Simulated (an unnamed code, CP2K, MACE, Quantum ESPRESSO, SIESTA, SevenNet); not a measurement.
# Wurtzite SiC, size series (36 atoms) under volume change, by several methods

How stiff is wurtzite SiC, size series (36 atoms) under an even change of volume, and do other programs and learned potentials give the same pressure and slope as plane waves?

Results are calculated, not measured.

## 1. Set-up

The cell holds 36 atoms (18 Si and 18 C), with edges of 9.23, 9.23 and 5.05 Å. Recipe: wurtzite SiC (a = 3.076 Å, c = 5.048 Å), 3 x 3 x 1 conventional cells; every coordinate displaced by a Gaussian of 0.08 Å. Then the atoms were relaxed with MACE MP-0b3 medium in the fixed cell.

Bonds by pair of elements; cutoffs follow the first minimum of g(r), held within bounds set by covalent radii, and pairs that aren't listed don't count as bonded:

| pair A-B | cutoff (Å) | bonds | mean length (Å) | spread (Å) | shortest (Å) | B about A | A about B |
| --- | --- | --- | --- | --- | --- | --- | --- |
| C-Si | 2.27 | 72 | 1.89 | 0.007 | 1.88 | 4 | 4 |

## 2. The reference input

Quantum ESPRESSO 7.5: Kohn-Sham DFT, PBE, SSSP efficiency 1.3.0 pseudopotentials, plane waves. Its input, pw.in, for the unchanged cell:

```
&control
  calculation = 'scf'
  pseudo_dir = './pseudo'
  outdir = './tmp'
  disk_io = 'none'
  tprnfor = .true.
  tstress = .true.
/
&system
  ibrav = 0
  nat = 36
  ntyp = 2
  ecutwfc = 45
  ecutrho = 360
  nosym = .true.
  occupations = 'smearing'
  smearing = 'fd'
  degauss = 0.003675
/
&electrons
  conv_thr = 1.8e-07
  electron_maxstep = 100
  mixing_beta = 0.4
  mixing_mode = 'plain'
  diagonalization = 'david'
/
ATOMIC_SPECIES
Si 28.085 Si.upf
C 12.011 C.upf
CELL_PARAMETERS angstrom
9.22800 0.00000 0.00000
-4.61400 7.99168 0.00000
0.00000 0.00000 5.04800
ATOMIC_POSITIONS crystal
Si 0.99920 0.00318 0.00692
C 0.11048 0.22543 0.13059
Si 0.11040 0.22518 0.50685
C 0.99953 0.00293 0.63063
[... 30 atom lines left out ...]
Si 0.77726 0.89194 0.50687
C 0.66596 0.66970 0.63060
K_POINTS automatic
1 1 2 0 0 0
```

```console
$ OMP_NUM_THREADS=1 pw.x -in pw.in > output.txt
```

Run time: 2.3 min. Hardware: 1 MPI rank of Arm Neoverse V2, shared host; peak memory 1.3 GiB.

It converged with an r.m.s. force component of 0.073 eV/Å and a pressure of 4.5 GPa.

## 3. Programs and settings

Every level solves the same cells as single points. CPU time is summed over a level's finished runs, on a host shared with the other runs, so it is rough; the force column is the median over cells of the r.m.s. difference of force components from the reference.

| level | basis or training data | k-points | runs finished | CPU time | peak memory (GiB) | force difference (meV/Å) |
| --- | --- | --- | --- | --- | --- | --- |
| QE, PBE | plane waves, SSSP efficiency, 45/360 Ry | 1×1×2 | 8 of 8 | 17 min | 1.4 | reference |
| CP2K double zeta, PBE | DZVP-MOLOPT-SR, GTH-PBE potentials, 450 Ry | 1×1×2 | 8 of 8 | - | - | 5.5 |
| SIESTA DZP, PBE | DZP orbitals, shift 0.01 Ry, mesh 300 Ry | 1×1×2 | 8 of 8 | - | - | 25 |
| CP2K double zeta, PBEsol | DZVP-MOLOPT-SR, GTH-PBE potentials, 450 Ry | 1×1×2 | 8 of 8 | - | - | 1.8 |
| CP2K double zeta, r2SCAN | DZVP-UZH, GTH-SCAN potentials, 600 Ry | 1×1×2 | 8 of 8 | - | - | 7.6 |
| MACE MP-0b3 medium | trained on PBE(+U) plane-wave data | - | 8 of 8 | - | - | 73 |
| SevenNet 0 | trained on PBE(+U) plane-wave data | - | 8 of 8 | - | - | 80 |

The reference's own r.m.s. force component runs from 67 to 117 meV/Å over these cells. MACE MP-0b3 medium relaxed the atoms, so in the cells that it relaxed its own forces are small, and its entry isn't an independent test there.

## 4. Pressure against volume

The cell is scaled evenly with fractional positions held. The unchanged volume is 10.341 Å³ an atom. Pressures in GPa:

| level | -6 % | -3 % | 0 | +3 % | +6 % |
| --- | --- | --- | --- | --- | --- |
| QE, PBE | 20.45 | 11.88 | 4.46 | -1.96 | -7.52 |
| CP2K double zeta, PBE | 18.94 | 10.55 | 3.28 | -3.01 | -8.47 |
| SIESTA DZP, PBE | 22.34 | 13.75 | 6.52 | 0.16 | -5.28 |
| CP2K double zeta, PBEsol | 18.15 | 9.71 | 2.39 | -3.95 | -9.45 |
| CP2K double zeta, r2SCAN | 15.32 | 7.01 | -0.19 | -6.41 | -11.79 |
| MACE MP-0b3 medium | 20.67 | 11.85 | 4.23 | -2.36 | -8.06 |
| SevenNet 0 | 19.55 | 10.55 | 3.22 | -2.91 | -8.17 |

Energy less that of the unchanged cell at the same level, in meV an atom:

| level | -6 % | -3 % | +3 % | +6 % |
| --- | --- | --- | --- | --- |
| QE, PBE | 47.03 | 15.76 | -2.36 | 6.87 |
| CP2K double zeta, PBE | 41.58 | 13.22 | -0.11 | 11.13 |
| SIESTA DZP, PBE | 54.10 | 19.35 | -6.37 | -1.23 |
| CP2K double zeta, PBEsol | 38.35 | 11.57 | 1.65 | 14.76 |
| CP2K double zeta, r2SCAN | 27.86 | 6.43 | 6.58 | 24.33 |
| MACE MP-0b3 medium | 46.65 | 15.38 | -1.66 | 8.56 |
| SevenNet 0 | 41.97 | 13.11 | -0.14 | 10.70 |

## 5. Moduli

From the three volumes nearest the unchanged one: B from the slope of pressure against ln V and from the curvature of the energy, the pressure that the slope of the energy implies, and the volume change at which the printed pressure crosses zero (a dash if it doesn't within the range).

| level | B from pressures (GPa) | B from energies (GPa) | printed pressure (GPa) | pressure from energies (GPa) | zero pressure at (%) |
| --- | --- | --- | --- | --- | --- |
| QE, PBE | 230.7 | 230.8 | 4.46 | 4.68 | +2.1 |
| CP2K double zeta, PBE | 226.1 | 225.7 | 3.28 | 3.44 | +1.6 |
| SIESTA DZP, PBE | 226.3 | 223.5 | 6.52 | 6.64 | +3.1 |
| CP2K double zeta, PBEsol | 227.7 | 227.5 | 2.39 | 2.56 | +1.1 |
| CP2K double zeta, r2SCAN | 223.6 | 224.0 | -0.19 | -0.04 | -0.1 |
| MACE MP-0b3 medium | 236.7 | 236.3 | 4.23 | 4.40 | +1.9 |
| SevenNet 0 | 224.3 | 223.2 | 3.22 | 3.42 | +1.6 |

As a check by hand on the reference: from -3 to +3 % the pressure falls by 13.84 GPa while ln V grows by 0.0600, a ratio of 230.6 GPa.

## 6. Stiffness

From ±1 % strain along x and a shear of 2 % (engineering, one-sided) in xy, in the cell's Cartesian axes, in GPa:

| level | C11 | C12 | C13 | C66 |
| --- | --- | --- | --- | --- |
| QE, PBE | 567 | 101 | 33 | 233 |
| CP2K double zeta, PBE | 565 | 94 | 26 | 235 |
| SIESTA DZP, PBE | 559 | 91 | 22 | 233 |
| CP2K double zeta, PBEsol | 566 | 97 | 27 | 235 |
| CP2K double zeta, r2SCAN | 575 | 84 | 18 | 245 |
| MACE MP-0b3 medium | 559 | 129 | 35 | 215 |
| SevenNet 0 | 483 | 130 | 67 | 177 |

Gap between the highest filled and the lowest empty level on the runs' k-points, in eV:

| level | -6 % | -3 % | 0 | +3 % | +6 % |
| --- | --- | --- | --- | --- | --- |
| QE, PBE | 2.10 | 2.16 | 2.22 | 2.27 | 2.32 |
| SIESTA DZP, PBE | 2.08 | 2.13 | 2.19 | 2.24 | 2.29 |

## 7. What came out

The plane-wave reference (PBE) gives a bulk modulus of 230.7 GPa from its pressures, at a volume where its pressure is 4.46 GPa; that pressure crosses zero at +2.1 %. Other programs at PBE: CP2K double zeta, PBE 226.1 GPa (-2 %) and SIESTA DZP, PBE 226.3 GPa (-2 %); their pressures lie -1.18 to +2.06 GPa from the reference's. Other functionals: CP2K double zeta, PBEsol 227.7 GPa (-1 %) and CP2K double zeta, r2SCAN 223.6 GPa (-3 %); their pressures lie -4.65 to -2.07 GPa from the reference's.

Learned potentials: MACE MP-0b3 medium 236.7 GPa (+3 %) and SevenNet 0 224.3 GPa (-3 %); their pressures lie -1.24 to -0.23 GPa from the reference's. The moduli are read at one volume but at unlike pressures, and a cell under tension is as a rule softer than one under compression. All slopes lie within 3 % of the reference's, while the pressures at one volume spread over 6.7 GPa, so the levels would settle at unlike volumes. Moduli from the energies run from 223 to 236 GPa, within 10 % of those from pressures. C11 is 567 GPa in the reference, and the other levels lie -15 to +1 % from it. The reference's gap rises as the cell grows, from 2.10 eV at -6 % to 2.32 eV at +6 %.

Caveats: Atoms are held in fractional coordinates, so these moduli are upper bounds to relaxed ones. Three points at finite strain give rough moduli, at the given volume rather than at zero pressure. Pressures at a fixed plane-wave cutoff or in a small atom-centred basis hold some basis error. The cell is under 6 Å thick along one periodic direction, so every atom has periodic images of itself close by, which move with it. The reference isn't exact: its cutoffs and mesh weren't converged further here. SIESTA's automatically made basis is far from complete, and its potentials were converted by us (checked for H, C, O, Si, Ge and Ca alone). The learned potentials mimic data converged in k, so the sampling error of the reference's coarse mesh counts against them here, while programs on the same mesh share it. Where levels are smeared, the DFT runs use Fermi–Dirac occupations at 580 K (0.05 eV), and energies are free energies.

[Logs are printed without paths, hosts, clocks, repeated set-up lines and the standing remarks that a program may print on its own settings, such as how far it seeks lower states.]

[Hosts, paths, dates, database ids (printed as entryN), source tags and the programs' standing remarks are cut or masked in the printed files.]
